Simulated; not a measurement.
## What other settings do to the phonons of PtS2 monolayer (2H)

Wanted: the effect of changed and faulty phonon settings on PtS2 monolayer (2H).

Main program and level: unnamed code; DFT PBE, scalar-relativistic, plane waves, PAW; PAW set soft_1.

**1. The starting structure**

The cell holds 3 atoms: 1 Pt and 2 S. Cell: a = 3.487 Å, b = 3.487 Å, c = 30.000 Å, α = 90.0°, β = 90.0°, γ = 120.0°. It derives from PtS2. Vacuum lies along c.

**2. Linear response at the zone centre**

The cell comes from relaxations at this level that are not shown. The zone centre comes first: it holds the modes that light can see, as far as symmetry allows. No field response is asked, since the mesh shows no gap.

The input, input.yaml:

```yaml
crystal:
  lattice:
    - [3.4867210453, 0.0, 0.0]
    - [-1.7433605227, 3.0195890011, 0.0]
    - [0.0, 0.0, 30.0]
  atoms:
    - { symbol: Pt, position: [0.3333333333, 0.6666666667, 0.3333333333] }
    - { symbol: S, position: [0.6666666667, 0.3333333333, 0.3795907371] }
    - { symbol: S, position: [0.6666666667, 0.3333333333, 0.2870759295] }
  periodic: [true, true, false]
kpoints:
  mp_grid: { grid: [18, 18, 1] }
hamiltonian:
  xc: pbe
  pseudopotentials: { kind: paw, paw: { folder: soft_1 } }
scf:
  occupations: { method: methfessel_paxton, width: 0.2 }
output:
  eigenvalues: true
phonons:
  method: dfpt
```

On the command line:

```console
$ dft run input.yaml --threads 4 --pin off --max-ram 16384MiB --backend cpu --events-out ev --progress --plain --runs-dir out
```

Numbers of over 12 decimals in the logs are rounded to 6 here.

The log of the run:

```text
Engine: dft, aarch64-unknown-linux-gnu
Pseudopotentials: kind: paw
Pseudopotential: Pt, paw, valence charge 18, recommended cutoff 420 eV (normal), soft_1/Pt.paw
Pseudopotential: S, paw, valence charge 6, recommended cutoff 420 eV (normal), soft_1/S.paw
Functional definition: PBE
  parameter kappa = 0.804
  parameter beta = 0.066725
  exchange = pbe_x(kappa = kappa, mu = beta*pi^2/3)
  correlation = pbe_c(beta = beta)
Crystal: 3 atoms, lattice volume = 315.854 Å³
Basis set: ecut = 420 eV, 6167 PW (Γ), exchange–correlation on 48×48×432 points (8 copies of the dense FFT grid, shifted against one another)
Bands: 19, of which v1, the nominal top of the filled ones, is band 15 counted from 1 (14 counted from 0)
Symmetry: 12 space group operations
k-points: 91 of 324 (irreducible under 2 space group operations, time reversal used)
Non-local potential: Pt, projectors of the file, l = 0: 3, l = 1: 2, l = 2: 2, l = 3: 1
Non-local potential: S, projectors of the file, l = 0: 2, l = 1: 2, l = 2: 1
PAW form: soft (Blöchl's): semilocal exchange-correlation on the pseudo side does not see the compensation charge
PAW one-centre angular grid: Pt, 590 points (default); XC on 64 Gauss nodes
PAW one-centre angular grid: S, 110 points (default); XC on 64 Gauss nodes
Initial density: superposition of atomic densities (neutral atoms: chi_scale 0, normalization atom)
Initial wavefunctions: pseudopotential atomic-orbital guess
Functional: x = pbe(κ = 0.804, μ = 0.219515), c = pbe(β = 0.066725)
SCF iter   1: F=—  HF=-14329.162114 eV  |F-HF|=—  |Δ(HF+E_count)|=         —  Δρ=3.81e-2  dr2=6.15e0  ethr=3.10e-3  ⟨swp⟩=15.3  Hψ=16639  notcnv=0
preconditioner: auto → LDOS  [metal: Δε(μ)=0.035 eV  Ē_g=8.554 eV  σ=0.200 eV  W_gap=0.15  n_scr=16 (ndim 8)  ℏωp=9.8 eV  f_vac=0.778  D(μ)=2.94/eV (n_scr^D=12)  β→1.0]
SCF iter   2: F=—  HF=-14328.298563 eV  |F-HF|=—  |Δ(HF+E_count)|=   8.64e-1  S|Δr|=    0.00e0  Δρ=1.09e-2  dr2=7.43e-1  ethr=3.10e-3  ⟨swp⟩=3.1  Hψ=4665  notcnv=0
SCF iter   3: F=—  HF=-14328.210730 eV  |F-HF|=—  |Δ(HF+E_count)|=   8.78e-2  S|Δr|=    0.00e0  Δρ=7.51e-3  dr2=2.26e-1  ethr=2.48e-3  ⟨swp⟩=4.2  Hψ=4940  notcnv=0
SCF iter   4: F=—  HF=-14328.149875 eV  |F-HF|=—  |Δ(HF+E_count)|=   6.09e-2  S|Δr|=    0.00e0  Δρ=1.29e-3  dr2=1.39e-2  ethr=7.53e-4  ⟨swp⟩=3.3  Hψ=4581  notcnv=0
SCF iter   5: F=—  HF=-14328.147896 eV  |F-HF|=—  |Δ(HF+E_count)|=   1.98e-3  S|Δr|=    0.00e0  Δρ=3.00e-4  dr2=1.48e-4  ethr=4.63e-5  ⟨swp⟩=3.4  Hψ=4043  notcnv=0
SCF iter   6: F=—  HF=-14328.148084 eV  |F-HF|=—  |Δ(HF+E_count)|=   1.88e-4  S|Δr|=    0.00e0  Δρ=4.98e-5  dr2=8.47e-6  ethr=4.92e-7  ⟨swp⟩=3.5  Hψ=4180  notcnv=0
SCF iter   7: F=—  HF=-14328.148100 eV  |F-HF|=—  |Δ(HF+E_count)|=   1.58e-5  S|Δr|=    0.00e0  Δρ=1.48e-5  dr2=8.12e-7  ethr=2.82e-8  ⟨swp⟩=3.4  Hψ=3961  notcnv=0
SCF iter   8: F=—  HF=-14328.148204 eV  |F-HF|=—  |Δ(HF+E_count)|=   1.04e-4  S|Δr|=    0.00e0  Δρ=3.92e-6  dr2=4.34e-8  ethr=2.71e-9  ⟨swp⟩=3.3  Hψ=3779  notcnv=0
SCF iter   9: F=—  HF=-14328.148204 eV  |F-HF|=—  |Δ(HF+E_count)|=   1.46e-7  S|Δr|=    0.00e0  Δρ=9.17e-7  dr2=2.15e-9  ethr=1.45e-10  ⟨swp⟩=3.8  Hψ=4430  notcnv=0
SCF iter  10: F=—  HF=-14328.148204 eV  |F-HF|=—  |Δ(HF+E_count)|=   6.01e-9  S|Δr|=    0.00e0  Δρ=2.06e-7  dr2=1.07e-10  ethr=7.17e-12  ⟨swp⟩=3.9  Hψ=4529  notcnv=0
SCF iter  11: F=—  HF=-14328.148204 eV  |F-HF|=—  |Δ(HF+E_count)|=   1.74e-9  S|Δr|=    0.00e0  Δρ=4.44e-8  dr2=1.46e-11  ethr=1.00e-12  ⟨swp⟩=18.3  Hψ=16451  notcnv=0
SCF iter  12: F=-14328.148204 eV  HF=-14328.148204 eV  |F-HF|=3.46e-11  |Δ(HF+E_count)|=  2.06e-10  S|Δr|=    0.00e0  Δρ=8.86e-9  dr2=3.82e-13  ethr=1.00e-12  ⟨swp⟩=9.1  Hψ=10713  notcnv=0
SCF 1 converged in 12 iterations: F = -14328.148204 eV  dr2 = 3.82e-13
  greatest PAW one-centre occupation: 1.000 electrons in one spin orbital (limit 2), on the Pt atom at site 0 (counted from 0), in its partial waves of l = 0
DFPT response loops at Γ: preconditioner auto → none (partly filled bands, converged f_vac=0.779); β = 0.50; Broyden in place of MSR1
SCF converged after 12 iterations
Stability not checked: this state was not tested for a lower state beside it, because cold or Methfessel-Paxton smearing, or corrected tetrahedra, fill the levels in a way that the test cannot read (fill_not_monotonic; see scf.lower_state_search)
Free energy (F): -14328.148204 eV
Harris-Foulkes:  -14328.148204 eV  (|F-HF|=3.46e-11)
Internal energy: -14328.146066 eV  (E = F + TS)
E sigma→0 (E₀):  -14328.147670 eV
Entropy (-TS):   -0.002137 eV (-0.712 meV/atom)
Fermi energy:    -5.190061 eV
--- Per-component energies (eV) ---
  E_band       = -797.701056
  E_kinetic    = 803.148597
  E_local      = -51473.930043  (includes V_loc(G=0)·N_el)
  E_nonlocal   = 273.050494
  E_hartree    = 25184.803760
  E_xc         = -407.244870
  E_vxc        = -432.971476  (∫ρ·V_xc dr)
  E_paw        = -10700.659540  (= ΣΔE_a)
  E_vpaw       = -336.607253  (= ΣTr[D̂ρ^β])
  E_aug_tail   = 0.001114  (compensation charges beyond the density's cutoff)
  E_ewald      = 21992.684421
  E_smearing   = -0.002137  (= −TS)
  E_closure    = -0.000000  (closes the sum)
  Σ components = -14328.148204   (vs F -14328.148204, Δ=0.00e0)
--- Band table (eV; the first three rows and the last of 91) ---
  k-point 0: bands = [... 11 lower, -7.5409, -6.7713, -4.8873, -4.8873, -4.4973, -4.4973, -2.1717, -0.4507]
  k-point 1: bands = [... 11 lower, -7.5842, -6.7356, -4.9807, -4.8463, -4.6239, -4.5640, -1.9853, -0.4031]
  k-point 2: bands = [... 11 lower, -7.7150, -6.6643, -5.1892, -4.9158, -4.7520, -4.7321, -1.5279, -0.2638]
  k-point 90: bands = [... 11 lower, -8.7854, -7.8853, -7.5968, -5.9386, -4.7201, -3.8604, -0.4300, 1.2437]
--- Phonons (Γ-DFPT): 4 representative perturbations + reference, on 91 of 324 k-points (Σ response iterations 22) ---
  k mesh reduced under 2 symmetry operations, with k and −k counted as one. Each operation leaves every solved perturbation unchanged. A smaller set is not used because it would not reduce the number of displacements times k-points to solve
  ASR residual: 1.782e-5 → 0.000e0 eV/Å²; symmetrization residual: 1.491e-5 eV/Å²
  ASR residual per site (eV/Å²): 1.78e-5 1.56e-5 1.56e-5
  Γ frequencies (cm⁻¹): -65.03 -65.03 0.00 0.00 0.00 82.38 127.09 127.09 306.67
  non-analytic LO–TO correction: not included (Born effective charges unavailable; polar crystals: no LO–TO splitting at Γ)
```

Wall time 2.9 min (4 threads of Arm Neoverse N1, shared host); peak memory 1.9 GiB; 11 min of CPU time.

This step gave:

- gap on the k-mesh: 0 eV
- sum-rule residual before enforcement: 1.78e-5 eV/Å²
- point group: -6m2
- area per atom: 3.509 Å²
- highest optical mode at the zone centre (no LO-TO term): 306.7 cm⁻¹
- lowest optical zone-centre mode: -65.03 cm⁻¹

Patterns of degenerate modes are one choice out of their space. The modes at Γ (shares of kinetic energy by element, %) (negative means imaginary):

| mode | frequency (cm⁻¹) | symmetry | Pt % | S % |
| --- | --- | --- | --- | --- |
| 1 | -65.0 | E' | 25 | 75 |
| 2 | -65.0 | E' | 25 | 75 |
| 3 | 0.0 | acoustic | 75 | 25 |
| 4 | 0.0 | acoustic | 75 | 25 |
| 5 | 0.0 | acoustic | 75 | 25 |
| 6 | 82.4 | A2'' | 25 | 75 |
| 7 | 127.1 | E'' | 0 | 100 |
| 8 | 127.1 | E'' | 0 | 100 |
| 9 | 306.7 | A1' | 0 | 100 |

Displacements in mode 1 (-65.0 cm⁻¹), the largest set to 1:
```
Pt1 -0.33  0.00  0.00
S2   1.00  0.00  0.00
S3   1.00  0.00  0.00
```

Displacements in mode 6 (82.4 cm⁻¹), the largest set to 1:
```
Pt1  0.00  0.00 -0.33
S2   0.00  0.00  1.00
S3   0.00  0.00  1.00
```

Before it was imposed, the acoustic sum rule was missed by 1.8e-5 eV/Å². Small misses are needed for a sound result but don't prove that mesh and cutoff are converged. The lowest optical mode is imaginary, 65.0i cm⁻¹, so the energy falls along it.

**3. Response at finite wavevector**

Stability and thermal properties need the whole zone. Linear response on a 6×6×1 q mesh gives force constants as far as a supercell of that size would.

Changes to input.yaml since step 2:

```diff
@@ -21 +21,10 @@
   method: dfpt
+  qmesh: [6, 6, 1]
+  temperatures: { t_max: 1000, t_step: 50 }
+  qpath:
+    path:
+      - [0.0, 0.0, 0.0]
+      - [0.5, 0.0, 0.0]
+      - [0.33333333, 0.33333333, 0.0]
+      - [0.0, 0.0, 0.0]
+    npoints: 10
```

The log of the run:

```text
[...]
Crystal: 3 atoms, lattice volume = 315.854 Å³
Basis set: ecut = 420 eV, 6167 PW (Γ), exchange–correlation on 48×48×432 points (8 copies of the dense FFT grid, shifted against one another)
Bands: 19, of which v1, the nominal top of the filled ones, is band 15 counted from 1 (14 counted from 0)
Symmetry: 12 space group operations
k-points: 37 of 324 (time reversal used)
[...]
SCF iter   1: F=—  HF=-14329.162035 eV  |F-HF|=—  |Δ(HF+E_count)|=         —  Δρ=3.81e-2  dr2=6.15e0  ethr=3.10e-3  ⟨swp⟩=15.0  Hψ=6662  notcnv=0
[...]
SCF iter  11: F=-14328.148204 eV  HF=-14328.148204 eV  |F-HF|=4.00e-11  |Δ(HF+E_count)|=   1.18e-9  S|Δr|=    0.00e0  Δρ=3.41e-8  dr2=7.09e-12  ethr=1.00e-12  ⟨swp⟩=16.1  Hψ=7407  notcnv=0
SCF 1 converged in 11 iterations: F = -14328.148204 eV  dr2 = 7.09e-12
[...]
phonons: the bands overlap, so this run is a metal and interpolates without the dipole-dipole term. If the crystal is really an insulator or semiconductor, its LO-TO splitting is missing
NSCF: frozen V_eff on 37 k-points
WARN: eigensolver did not converge (k=0): 1 band(s) unlocked after 2 eigensolves, warm-restarted (20 sweeps on the last) at ethr=1.51e-12 eV (storage-precision floor; scheduled 1.00e-12 eV) (lowest unlocked band 18, counted from 0; max residual 7.34e-5 eV among the unlocked bands, 7.34e-5 eV over every band; other slots of this pass that fall short are told together in one closing line; warning suppressed until the next SCF loop or pass starts)
WARN: eigensolver did not converge in 29 slots of this pass, the one above among them; of largest residual over every band (k=30): 1 band(s) unlocked (lowest unlocked band 18, counted from 0; max residual 4.95e-3 eV among the unlocked bands, 4.95e-3 eV over every band); of lowest unlocked band (k=0): band 18
[...]
DFPT response loops at q = (0, 0, 0) (fractional): preconditioner auto → none (partly filled bands, converged f_vac=0.779); β = 0.50; Broyden in place of MSR1
[...]
SCF converged after 11 iterations
[...]
Free energy (F): -14328.148204 eV
[...]
Internal energy: -14328.146066 eV  (E = F + TS)
E sigma→0 (E₀):  -14328.147670 eV
Entropy (-TS):   -0.002137 eV (-0.712 meV/atom)
Fermi energy:    -5.190057 eV
[...]
--- Band table (eV; the first three rows and the last of 37) ---
  k-point 0: bands = [... 11 lower, -7.5409, -6.7713, -4.8873, -4.8873, -4.4973, -4.4973, -2.1717, -0.4507]
  k-point 1: bands = [... 11 lower, -7.5842, -6.7356, -4.9807, -4.8463, -4.6239, -4.5640, -1.9853, -0.4031]
  k-point 2: bands = [... 11 lower, -7.7150, -6.6643, -5.1892, -4.9158, -4.7520, -4.7321, -1.5279, -0.2638]
  k-point 36: bands = [... 11 lower, -8.6625, -8.5077, -8.2461, -5.7929, -4.4447, -4.0417, -0.1569, 0.1839]
--- Phonons (Γ-DFPT): 4 representative perturbations + reference (Σ response iterations 22) ---
  ASR residual: 1.185e-4 → 0.000e0 eV/Å²; symmetrization residual: 2.364e-6 eV/Å²
  ASR residual per site (eV/Å²): 1.18e-4 2.09e-5 2.09e-5
  Γ frequencies (cm⁻¹): -65.03 -65.03 0.00 0.00 0.00 82.38 127.09 127.09 306.67
--- Phonons (arbitrary-q DFPT): 7 irreducible q on the 6×6×1 mesh ---
  q = [0.0000, 0.0000, 0.0000] (star 1, of the zone-centre solve; hermiticity 8.09e-7, symmetrization 1.64e-10): -65.03 -65.03 -0.00 0.00 0.00 82.38 127.09 127.09 306.67
  q = [0.0000, 0.1667, 0.0000] (star 6, 6 solved perturbations on 171 of 324 k-point pairs; hermiticity 2.67e-6, symmetrization 4.88e-9): -115.71 -84.93 -82.12 17.44 34.60 66.00 78.11 156.10 301.49
[...]
q = [0.1667, 0.1667, 0.0000] (star 6, 4 solved perturbations in 990 linear systems a pass and spin channel, the states on 324 of 324 k-point pairs; hermiticity 2.93e-6, symmetrization 3.53e-9): -116.07 -62.16 33.81 53.63 76.40 113.10 143.91 193.38 289.10
[...]
sum rule: each row above includes the acoustic sum rule's correction from the zone centre's row sums; it moved no ω² by more than (0.42 cm⁻¹)²
  mesh force constants: q→R imaginary residual 1.56e-18; ASR residual 1.185e-4 → 0.000e0 eV/Å²; symmetrization residual 1.776e-15 eV/Å²
  interpolated dispersion: 31 rows × 9 modes
  density of states and harmonic sums: on the 24×24×1 q-mesh, interpolated from the force constants of a 6×6×1 supercell (no non-analytic term)
  largest difference from the sums on the solved wave vectors: F 3.13e-2 eV, S 3.54e-5 and C_V 5.48e-6 eV/K
  zero-point energy: 0.063874 eV/cell   skipped modes (ω ≤ 0): 105, of them read as no rigid motion or as one in doubt: 102 (1.642e0 modes/cell left out, lowest -129.57 cm⁻¹)   left out of the sums: 1.83e-1 of the cell's modes: C_V's classical limit lies that fraction below 3 k_B per atom; for a crystal, a wire or a layer, F and S can be off by more, and a phonons.interpolated_qmesh denser along its periods is the remedy for the sampling
```

Wall time 41 min (4 threads); peak memory 3.9 GiB; 2.7 h of CPU time.

Numbers from this step:

| Quantity | Value |
| --- | --- |
| sum-rule residual before enforcement | 1.18e-4 eV/Å² |
| lowest frequency on the path | -129.4 cm⁻¹ |
| highest frequency on the path or at a solved wavevector | 306.7 cm⁻¹ |
| lowest mode on the q mesh (acoustic modes at Γ apart) | -116.1 cm⁻¹ |

Frequencies (cm⁻¹) solved at each irreducible wavevector; negative means imaginary. Frequencies by wavevector, by row:

| q in reciprocal lattice units | star | mode 1 | mode 2 | mode 3 | mode 4 | mode 5 | mode 6 | mode 7 | mode 8 | mode 9 |
| --- | --- | --- | --- | --- | --- | --- | --- | --- | --- | --- |
| 0 0 0 | 1 | -65 | -65 | 0 | 0 | 0 | 82.4 | 127.1 | 127.1 | 306.7 |
| 0 0.1667 0 | 6 | -115.7 | -84.9 | -82.1 | 17.4 | 34.6 | 66 | 78.1 | 156.1 | 301.5 |
| 0 0.3333 0 | 6 | -69 | -58.2 | 51 | 54.1 | 94.7 | 136.9 | 172.2 | 195.1 | 283.1 |
| 0 -0.5 0 | 3 | 47.2 | 71.5 | 77.4 | 103.2 | 156.6 | 177.2 | 195.8 | 222 | 266.3 |
| 0.1667 0.1667 0 | 6 | -116.1 | -62.2 | 33.8 | 53.6 | 76.4 | 113.1 | 143.9 | 193.4 | 289.1 |
| 0.1667 0.3333 0 | 12 | -43 | 54.7 | 64.6 | 105.1 | 141.4 | 176.3 | 205.3 | 216.2 | 273.3 |
| 0.3333 0.3333 0 | 2 | -105.2 | 41.1 | 66.6 | 129.6 | 131 | 178.8 | 217.5 | 236.1 | 268.9 |

Symmetry leaves 7 wavevectors to solve. The lowest mode among them, the acoustic zeros apart, lies at q = (0.167, 0.167, 0) and is imaginary, 116.1i cm⁻¹, so the energy falls along it. Between them the interpolated path dips to 129i cm⁻¹.

**4. Test: a smaller cell**

The change under test: a smaller cell. A smaller cell should stiffen most modes. Against the base run the input also has a 2×2×1 q mesh and a cap on SCF iterations.

Changes to input.yaml since step 3:

```diff
@@ -2,5 +2,5 @@
   lattice:
-    - [3.4867210453, 0.0, 0.0]
-    - [-1.7433605227, 3.0195890011, 0.0]
-    - [0.0, 0.0, 30.0]
+    - [3.312384993, 0.0, 0.0]
+    - [-1.6561924965, 2.868609551, 0.0]
+    - [0.0, 0.0, 28.5]
   atoms:
@@ -17,2 +17,3 @@
   occupations: { method: methfessel_paxton, width: 0.2 }
+  max_iter: 70
 output:
@@ -21,3 +22,3 @@
   method: dfpt
-  qmesh: [6, 6, 1]
+  qmesh: [2, 2, 1]
   temperatures: { t_max: 1000, t_step: 50 }
```

The log of the run:

```text
[...]
Crystal: 3 atoms, lattice volume = 270.805 Å³
Basis set: ecut = 420 eV, 5363 PW (Γ), exchange–correlation on 48×48×384 points (8 copies of the dense FFT grid, shifted against one another)
Bands: 19, of which v1, the nominal top of the filled ones, is band 15 counted from 1 (14 counted from 0)
Symmetry: 12 space group operations
k-points: 37 of 324 (time reversal used)
[...]
SCF iter   1: F=—  HF=-14328.618044 eV  |F-HF|=—  |Δ(HF+E_count)|=         —  Δρ=4.02e-2  dr2=5.55e0  ethr=3.10e-3  ⟨swp⟩=16.8  Hψ=7352  notcnv=0
[...]
SCF iter  11: F=-14327.590967 eV  HF=-14327.590967 eV  |F-HF|=3.82e-11  |Δ(HF+E_count)|=   1.58e-9  S|Δr|=    0.00e0  Δρ=1.70e-8  dr2=9.69e-13  ethr=1.00e-12  ⟨swp⟩=19.2  Hψ=6740  notcnv=0
SCF 1 converged in 11 iterations: F = -14327.590967 eV  dr2 = 9.69e-13
[...]
SCF converged after 11 iterations
[...]
Free energy (F): -14327.590967 eV
[...]
Internal energy: -14327.588624 eV  (E = F + TS)
E sigma→0 (E₀):  -14327.590381 eV
Entropy (-TS):   -0.002343 eV (-0.781 meV/atom)
Fermi energy:    -4.964871 eV
[...]
--- Band table (eV; the first three rows and the last of 37) ---
  k-point 0: bands = [... 11 lower, -7.6338, -6.9147, -4.6089, -4.6089, -4.0367, -4.0367, -1.7015, -0.5461]
  k-point 1: bands = [... 11 lower, -7.6822, -6.8657, -4.7171, -4.5545, -4.2023, -4.1250, -1.4861, -0.4912]
  k-point 2: bands = [... 11 lower, -7.8331, -6.7593, -4.9597, -4.5826, -4.4030, -4.3707, -0.9618, -0.3274]
  k-point 36: bands = [... 11 lower, -9.0517, -8.8901, -8.7537, -5.6649, -4.1851, -3.3807, 0.0887, 0.4471]
[...]
ASR residual: 2.929e-5 → 0.000e0 eV/Å²; symmetrization residual: 3.728e-6 eV/Å²
  ASR residual per site (eV/Å²): 2.93e-5 1.27e-5 1.27e-5
  Γ frequencies (cm⁻¹): 0.00 0.00 0.00 156.36 172.32 172.32 209.05 209.05 382.64
--- Phonons (arbitrary-q DFPT): 2 irreducible q on the 2×2×1 mesh ---
[...]
interpolated dispersion: 31 rows × 9 modes
[...]
```

Elapsed: 4.5 min, on 4 threads; peak memory 1.5 GiB.

The run finished. A setting was moved off its sound value on purpose, so it serves as a test and not as the result.

The fault put into the input: a cell 5 % too short on each side.

[end of part 1 of 2]

[Logs are printed without paths, hosts, clocks, repeated set-up lines and the standing remarks that a program may print on its own settings, such as how far it seeks lower states.]

[Hosts, paths, dates, database ids (printed as entryN), source tags and the programs' standing remarks are cut or masked in the printed files.]
